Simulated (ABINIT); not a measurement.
# AlH3 (Pm-3m): from the cell to the phonon bands, part 2 of 5

How does AlH3 (Pm-3m) vibrate, and is this structure a minimum?

ABINIT 10.8.3; DFT LDA, scalar-relativistic, plane waves, PseudoDojo stringent norm-conserving pseudopotentials.

So far. Step 5 (Relaxation): The volume changes by +0.3 % in this run and stands -26.5 % from the first cell. The relaxed cell has a = 3.387 Å (conventional setting).

The structure was built from a prototype and need not be the compound's stable phase.

### Step 7. Linear response at Γ

At q = 0 one unit cell holds all displacements. The response is solved for single atoms along the cell's directions, and symmetry skips those that follow from others. The crystal is treated as a metal, which screens a static field, so no field response is asked.

The input, dfpt_gamma.abi:

```

# common to the responses
getwfk_filepath "gso_WFK"
kptopt 2
nqpt 1
qpt 0.0 0.0 0.0
asr 0
chneut 0

# displacements
rfphon 1
rfatpol 1 4
rfdir 1 1 1
tolvrs 1.0d-10
prtwf 0

# basis, mesh and filling
ecut 31.0
ngkpt 8 8 8
nshiftk 1
shiftk 0.0 0.0 0.0
istwfk *1
occopt 3
tsmear 0.01
nband 8
nstep 100
diemac 1000000.0
prtebands 0
prtgsr 0
useylm 1

# cell and atoms
acell 3*1.0 Angstrom
rprim 
    3.387127156 0.0 0.0
    0.0 3.387127156 0.0
    0.0 0.0 3.387127156
ntypat 2
znucl 13 1
natom 4
typat 1 2 2 2
xred 
    0.0 0.0 0.0
    0.5 0.0 0.0
    0.0 0.5 0.0
    0.0 0.0 0.5
pp_dirpath "./pseudo"
pseudos "Al.upf, H.upf"
```

Launch:

```console
OMP_NUM_THREADS=1 mpirun -n 2 abinit dfpt_gamma.abi > dfpt_gamma.log
```

Numbers of over 12 decimals in the logs are rounded to 6 here.

dfpt_gamma.abo, the main output file:

```text
[banners, grids, parts of the stress and lines that vanish by symmetry left out]
- input  file    -> dfpt_gamma.abi
- output file    -> dfpt_gamma.abo
- root for input  files -> dfpt_gammai
- root for output files -> dfpt_gammao

 Symmetries : space group Pm -3 m (#221); Bravais cP (primitive cubic)
================================================================================
 Values of the parameters that define the memory need of the present run (RF).
     intxc =       0      iscf =       7    lmnmax =      18     lnmax =       6
     mgfft =      36  mpssoang =       3    mqgrid =    3001     natom =       4
  nloc_mem =       1    nspden =       1   nspinor =       1    nsppol =       1
      nsym =      48    n1xccc =    2501    ntypat =       2    occopt =       3
   xclevel =       1
-    mband =           8        mffmem =           1         mkmem =         130
-   mkqmem =         130        mk1mem =         130           mpw =        2192
      nfft =       46656          nkpt =         260
- my_mband =           8
================================================================================
================================================================================

--------------------------------------------------------------------------------
------------- Echo of variables that govern the present computation ------------
--------------------------------------------------------------------------------
-
- outvars: echo of selected default values
-   iomode0 =  0 , fftalg0 =312 , wfoptalg0 =  0
-
- outvars: echo of global parameters not present in the input file
-  max_nthreads =    1
-
 -outvars: echo values of preprocessed input variables
 [... echo left out ...]
================================================================================

 chkinp: Checking input parameters for consistency.

[...]
== DATASET  1 ==================================================================
-   mpi_nproc: 2, omp_nthreads: 1 (-1 if OMP is not activated)

--- !DatasetInfo
iteration_state: {dtset: 1, }
dimensions: {natom: 4, nkpt: 260, mband: 8, nsppol: 1, nspinor: 1, nspden: 1, mpw: 2192, }
cutoff_energies: {ecut:  31.0, pawecutdg:  -1.0, }
electrons: {nelect:   6.00000000E+00, charge:   0.00000000E+00, occopt:   3.00000000E+00, tsmear:   1.00000000E-02, }
meta: {optdriver: 1, rfphon: 1, }
...

 mkfilename: getwfk from: gso_WFK

 Real(R)+Recip(G) space primitive vectors, cartesian coordinates (Bohr,Bohr^-1):
 R(1)=  6.4007427  0.0000000  0.0000000  G(1)=  0.1562319  0.0000000  0.0000000
 R(2)=  0.0000000  6.4007427  0.0000000  G(2)=  0.0000000  0.1562319  0.0000000
 R(3)=  0.0000000  0.0000000  6.4007427  G(3)=  0.0000000  0.0000000  0.1562319
 Unit cell volume ucvol=  2.6223527E+02 bohr^3
 Angles (23,13,12)=  9.00000000E+01  9.00000000E+01  9.00000000E+01 degrees
 setup1 : take into account q-point for computing boxcut.

 getcut: wavevector=  0.0000  0.0000  0.0000  ngfft=  36  36  36
         ecut(hartree)=     31.000   => boxcut(ratio)=   2.24402

 getcut : COMMENT -
  Note that boxcut > 2.2 ; recall that boxcut=Gcut(box)/Gcut(sphere) = 2
  is sufficient for exact treatment of convolution.
  Such a large boxcut is a waste : you could raise ecut
  e.g. ecut=   39.025999 Hartrees makes boxcut=2

--- Pseudopotential description ------------------------------------------------
- pspini: atom type   1  psp file is ./pseudo/Al.upf

- pspini: atom type   2  psp file is ./pseudo/H.upf

   9.82552456E+00                                ecore*ucvol(ha*bohr**3)
--------------------------------------------------------------------------------

 ==>  initialize data related to q vector <==

 The list of irreducible perturbations for this q vector is:
    1)    idir= 1    ipert=   1
    2)    idir= 1    ipert=   2
    3)    idir= 2    ipert=   2

[...]
The perturbation idir=   2  ipert=   1 is
 symmetric of a previously calculated perturbation.
 So, its SCF calculation is not needed.

 The perturbation idir=   3  ipert=   1 is
 symmetric of a previously calculated perturbation.
 So, its SCF calculation is not needed.

 The perturbation idir=   3  ipert=   2 is
 symmetric of a previously calculated perturbation.
 So, its SCF calculation is not needed.

 The perturbation idir=   1  ipert=   3 is
 symmetric of a previously calculated perturbation.
 So, its SCF calculation is not needed.

[...]
The perturbation idir=   2  ipert=   4 is
 symmetric of a previously calculated perturbation.
 So, its SCF calculation is not needed.

 The perturbation idir=   3  ipert=   4 is
 symmetric of a previously calculated perturbation.
 So, its SCF calculation is not needed.

--------------------------------------------------------------------------------
 Perturbation wavevector (in red.coord.)   0.000000  0.000000  0.000000
 Perturbation : displacement of atom   1   along direction   1
 Found     8 symmetries that leave the perturbation invariant.

[...]
dfpt_looppert : total number of electrons, from k and k+q
  fully or partially occupied states are    6.000000E+00 and    6.000000E+00.
 Initialisation of the first-order wave-functions :
  ireadwf=   0

--- !BeginCycle
iteration_state: {dtset: 1, }
solver: {iscf: 7, nstep: 100, nline: 4, wfoptalg: 0, }
tolerances: {tolvrs: 1.00E-10, }
...

     iter   2DEtotal(Ha)        deltaE(Ha) residm    vres2
-ETOT  1   4.083911     -2.364E+01 5.320E-01 7.042E+02
 ETOT  2   3.878639     -2.053E-01 5.434E-03 9.360E+00
 ETOT  3   3.877712     -9.277E-04 4.196E-05 9.173E-01
 ETOT  4   3.877608     -1.033E-04 3.665E-06 1.352E-02
 ETOT  5   3.877607     -1.325E-06 8.382E-08 3.548E-05
[...]
At SCF step    8       vres2   =  2.35E-12 < tolvrs=  1.00E-10 =>converged.
[...]
Mean square residual over all n,k,spin=   61.395E-17; max=  76.648E-15

 Thirteen components of 2nd-order total energy (hartree) are
 1,2,3: 0th-order hamiltonian combined with 1st-order wavefunctions
     kin0=   1.97858269E+01 eigvalue=   9.97396706E-01  local=  -1.37162578E+01
 4,5,6: 1st-order hamiltonian combined with 1st and 0th-order wfs
 loc psp =  -1.05382840E+01  Hartree=   3.87974467E+00     xc=  -1.65218027E+00
 note that "loc psp" includes a xc core correction that could be resolved
 7,8,9: eventually, occupation + non-local contributions
    edocc=   1.61195326E+00     enl0=   1.29352311E+01   enl1=  -3.71451452E+01
 1-9 gives the relaxation energy (to be shifted if some occ is /=2.0)
   erelax=  -2.38417146E+01
 10,11,12 Non-relaxation  contributions : frozen-wavefunctions and Ewald
 fr.local=  -8.27890548E+00 fr.nonlo=   3.11130790E+01  Ewald=   5.88980275E+00
 13,14 Frozen wf xc core corrections (1) and (2)
 frxc 1  =  -3.94943330E+00  frxc 2 =   2.94477858E+00
 Resulting in :
 2DEtotal=    0.3877606890E+01 Ha. Also 2DEtotal=    0.105515058805E+03 eV
    (2DErelax=   -2.3841714614E+01 Ha. 2DEnonrelax=    2.7719321504E+01 Ha)
    (  non-var. 2DEtotal :    3.8776069100E+00 Ha)

[...]
Perturbation wavevector (in red.coord.)   0.000000  0.000000  0.000000
 Perturbation : displacement of atom   2   along direction   1
 Found     8 symmetries that leave the perturbation invariant.

[...]
dfpt_looppert : total number of electrons, from k and k+q
  fully or partially occupied states are    6.000000E+00 and    6.000000E+00.
 Initialisation of the first-order wave-functions :
  ireadwf=   0

--- !BeginCycle
iteration_state: {dtset: 1, }
solver: {iscf: 7, nstep: 100, nline: 4, wfoptalg: 0, }
tolerances: {tolvrs: 1.00E-10, }
...

     iter   2DEtotal(Ha)        deltaE(Ha) residm    vres2
-ETOT  1   6.628732     -4.794E+01 4.073E-01 3.500E+03
[...]
At SCF step    8       vres2   =  1.75E-11 < tolvrs=  1.00E-10 =>converged.
[...]
Mean square residual over all n,k,spin=   14.223E-16; max=  83.515E-15

 Thirteen components of 2nd-order total energy (hartree) are
 1,2,3: 0th-order hamiltonian combined with 1st-order wavefunctions
     kin0=   4.41721585E+01 eigvalue=   1.41488202E+00  local=  -1.10398623E+01
 4,5,6: 1st-order hamiltonian combined with 1st and 0th-order wfs
 loc psp =  -7.18791164E+01  Hartree=   1.49421672E+01     xc=  -7.47644076E+00
 note that "loc psp" includes a xc core correction that could be resolved
 7,8,9: eventually, occupation + non-local contributions
    edocc=   7.37737905E+00     enl0=  -2.49138357E-01   enl1=  -2.64031740E+01
 1-9 gives the relaxation energy (to be shifted if some occ is /=2.0)
   erelax=  -4.91411451E+01
 10,11,12 Non-relaxation  contributions : frozen-wavefunctions and Ewald
 fr.local=   2.41062963E+01 fr.nonlo=   1.17354432E+01  Ewald=   1.87256090E+01
 13,14 Frozen wf xc core corrections (1) and (2)
 frxc 1  =   0.00000000E+00  frxc 2 =   0.00000000E+00
 Resulting in :
 2DEtotal=    0.5426203538E+01 Ha. Also 2DEtotal=    0.147654520313E+03 eV
    (2DErelax=   -4.9141145066E+01 Ha. 2DEnonrelax=    5.4567348603E+01 Ha)
    (  non-var. 2DEtotal :    5.4262033759E+00 Ha)

[...]
Perturbation wavevector (in red.coord.)   0.000000  0.000000  0.000000
 Perturbation : displacement of atom   2   along direction   2
 Found     4 symmetries that leave the perturbation invariant.

--------------------------------------------------------------------------------

--------------------------------------------------------------------------------

 dfpt_looppert : total number of electrons, from k and k+q
  fully or partially occupied states are    6.000000E+00 and    6.000000E+00.
 Initialisation of the first-order wave-functions :
  ireadwf=   0

--- !BeginCycle
iteration_state: {dtset: 1, }
solver: {iscf: 7, nstep: 100, nline: 4, wfoptalg: 0, }
tolerances: {tolvrs: 1.00E-10, }
...

     iter   2DEtotal(Ha)        deltaE(Ha) residm    vres2
-ETOT  1  0.658319     -4.398E+01 1.691E-01 6.240E+02
[...]
ETOT  7  0.491531     -4.654E-11 2.346E-11 3.054E-09
 ETOT  8  0.491531     -1.521E-12 3.690E-13 2.477E-11

 At SCF step    8       vres2   =  2.48E-11 < tolvrs=  1.00E-10 =>converged.
[...]
Mean square residual over all n,k,spin=   20.053E-16; max=  36.905E-14

 Thirteen components of 2nd-order total energy (hartree) are
 1,2,3: 0th-order hamiltonian combined with 1st-order wavefunctions
     kin0=   4.45987510E+01 eigvalue=   1.47220500E+00  local=  -9.98080821E+00
 4,5,6: 1st-order hamiltonian combined with 1st and 0th-order wfs
 loc psp =  -6.30396596E+01  Hartree=   1.00817750E+01     xc=  -5.93596115E+00
 note that "loc psp" includes a xc core correction that could be resolved
 7,8,9: eventually, occupation + non-local contributions
    edocc=   4.31740516E+00     enl0=  -4.06908114E-01   enl1=  -2.52532580E+01
 1-9 gives the relaxation energy (to be shifted if some occ is /=2.0)
   erelax=  -4.41464590E+01
 10,11,12 Non-relaxation  contributions : frozen-wavefunctions and Ewald
 fr.local=   3.58101739E+01 fr.nonlo=   1.32824517E+01  Ewald=  -4.45463555E+00
 13,14 Frozen wf xc core corrections (1) and (2)
 frxc 1  =   0.00000000E+00  frxc 2 =   0.00000000E+00
 Resulting in :
 2DEtotal=    0.4915311356E+00 Ha. Also 2DEtotal=    0.133752435822E+02 eV
    (2DErelax=   -4.4146458972E+01 Ha. 2DEnonrelax=    4.4637990108E+01 Ha)
    (  non-var. 2DEtotal :    4.9153130172E-01 Ha)

[...]
---- first-order wavefunction calculations are completed ----

 ==> Compute Derivative Database <==

 [... matrices left out ...]
  Phonon wavevector (reduced coordinates) :  0.00000  0.00000  0.00000
 Phonon energies in Hartree :
  -9.225101E-06 -9.225101E-06 -9.225101E-06  2.196476E-03  2.196476E-03
   2.196476E-03  2.558501E-03  2.558501E-03  2.558501E-03  8.700443E-03
   8.700443E-03  8.700443E-03
 Phonon frequencies in cm-1    :
- -2.024676E+00 -2.024676E+00 -2.024676E+00  4.820708E+02  4.820708E+02
-  4.820708E+02  5.615261E+02  5.615261E+02  5.615261E+02  1.909527E+03
-  1.909527E+03  1.909527E+03

== END DATASET(S) ==============================================================
================================================================================

 -outvars: echo values of variables after computation
            acell      1.8897261259E+00  1.8897261259E+00  1.8897261259E+00 Bohr
           etotal      4.9153113558E-01
            fcart      0.0000000000E+00  0.0000000000E+00  0.0000000000E+00
           strten      0.0000000000E+00  0.0000000000E+00  0.0000000000E+00
================================================================================
```

Elapsed: 3 min, on 2 MPI ranks of AMD EPYC (Zen 3), shared host; 5.9 min of CPU time.

Read from the output:

```yaml
largest_acoustic_frequency_at_the_zone_centre_before_the_sum_rule: -2.02 cm⁻¹
highest_optical_zone_centre_mode_no_lo_to_term: 1910 cm⁻¹
lowest_optical_zone_centre_mode: 482.1 cm⁻¹
```

The acoustic modes at Γ come out as far as 2.0 cm⁻¹ from zero, where they should vanish, a small numerical error.

### Step 8. Ground state

Scaled from the time of the run at Γ, the full q mesh would overrun the time at hand on this k mesh, so the ground state is made again on a coarser one.

The input, gs.abi:

```
# ground state
tolvrs 1.0d-16
prtden 1
prtwf 1
prtpot 1

# basis, mesh and filling
ecut 31.0
ngkpt 4 4 4
nshiftk 1
shiftk 0.0 0.0 0.0
istwfk *1
occopt 3
tsmear 0.01
nband 8
nstep 100
diemac 1000000.0
prtebands 0
prtgsr 0
useylm 1

# cell and atoms
acell 3*1.0 Angstrom
rprim 
    3.387127156 0.0 0.0
    0.0 3.387127156 0.0
    0.0 0.0 3.387127156
ntypat 2
znucl 13 1
natom 4
typat 1 2 2 2
xred 
    0.0 0.0 0.0
    0.5 0.0 0.0
    0.0 0.5 0.0
    0.0 0.0 0.5
pp_dirpath "./pseudo"
pseudos "Al.upf, H.upf"
```

Launch:

```console
OMP_NUM_THREADS=1 mpirun -n 2 abinit gs.abi > gs.log
```

gs.abo, the main output file:

```text
[banners, grids, parts of the stress and lines that vanish by symmetry left out]
- input  file    -> gs.abi
- output file    -> gs.abo
- root for input  files -> gsi
[...]
Symmetries : space group Pm -3 m (#221); Bravais cP (primitive cubic)
[...]
mpw =        2176          nfft =       46656          nkpt =          10
[...]
== DATASET  1 ==================================================================
[...]
cutoff_energies: {ecut:  31.0, pawecutdg:  -1.0, }
[...]
ETOT  1  -4.066469    -4.066E+00 1.404E-02 3.654E+01
 ETOT  2  -4.082146    -1.568E-02 7.059E-04 6.556E-01
 ETOT  3  -4.082196    -4.941E-05 1.298E-03 1.121E-01
 ETOT  4  -4.082201    -5.203E-06 7.716E-05 1.116E-03
 ETOT  5  -4.082201    -4.147E-08 7.354E-05 2.767E-06
[...]
ETOT  9  -4.082201    -7.816E-14 6.099E-07 1.816E-14
 ETOT 10  -4.082201     1.963E-13 1.416E-07 1.681E-17
 At SCF step   10       vres2   =  1.68E-17 < tolvrs=  1.00E-16 =>converged.
[...]
sigma(1 1)= -4.20425116E-06  sigma(3 2)=  0.00000000E+00
  sigma(2 2)= -4.20425116E-06  sigma(3 1)=  0.00000000E+00
  sigma(3 3)= -4.20425116E-06  sigma(2 1)=  0.00000000E+00
[...]
convergence: {deltae:  1.963E-13, res2:  1.681E-17, residm:  1.416E-07, diffor: null, }
etotal    :  -4.08220110E+00
[...]
sigma(1 1)= -4.20425116E-06  sigma(3 2)=  0.00000000E+00
  sigma(2 2)= -4.20425116E-06  sigma(3 1)=  0.00000000E+00
  sigma(3 3)= -4.20425116E-06  sigma(2 1)=  0.00000000E+00
[...]
- sigma(1 1)= -1.23693340E-01  sigma(3 2)=  0.00000000E+00
- sigma(2 2)= -1.23693340E-01  sigma(3 1)=  0.00000000E+00
- sigma(3 3)= -1.23693340E-01  sigma(2 1)=  0.00000000E+00
[...]
fcart     -0.0000000000E+00 -0.0000000000E+00 -0.0000000000E+00
           strten     -4.2042511626E-06 -4.2042511626E-06 -4.2042511626E-06
================================================================================

[key lines of the parts left out:]
pressure_GPa:   1.2369E-01
```

It took 14 s on 2 MPI ranks.

Read from the output:

```
pressure          : 0.1237 GPa
gap on the k-mesh : 0.4185 eV
```

(Part 2 of 5 ends here.)

[Host names and launcher messages were left out of these logs when they were recorded.]

[Logs are printed without paths, hosts, clocks, repeated set-up lines and the standing remarks that a program may print on its own settings, such as how far it seeks lower states.]

[Hosts, paths, dates, database ids (printed as entryN), source tags and the programs' standing remarks are cut or masked in the printed files.]
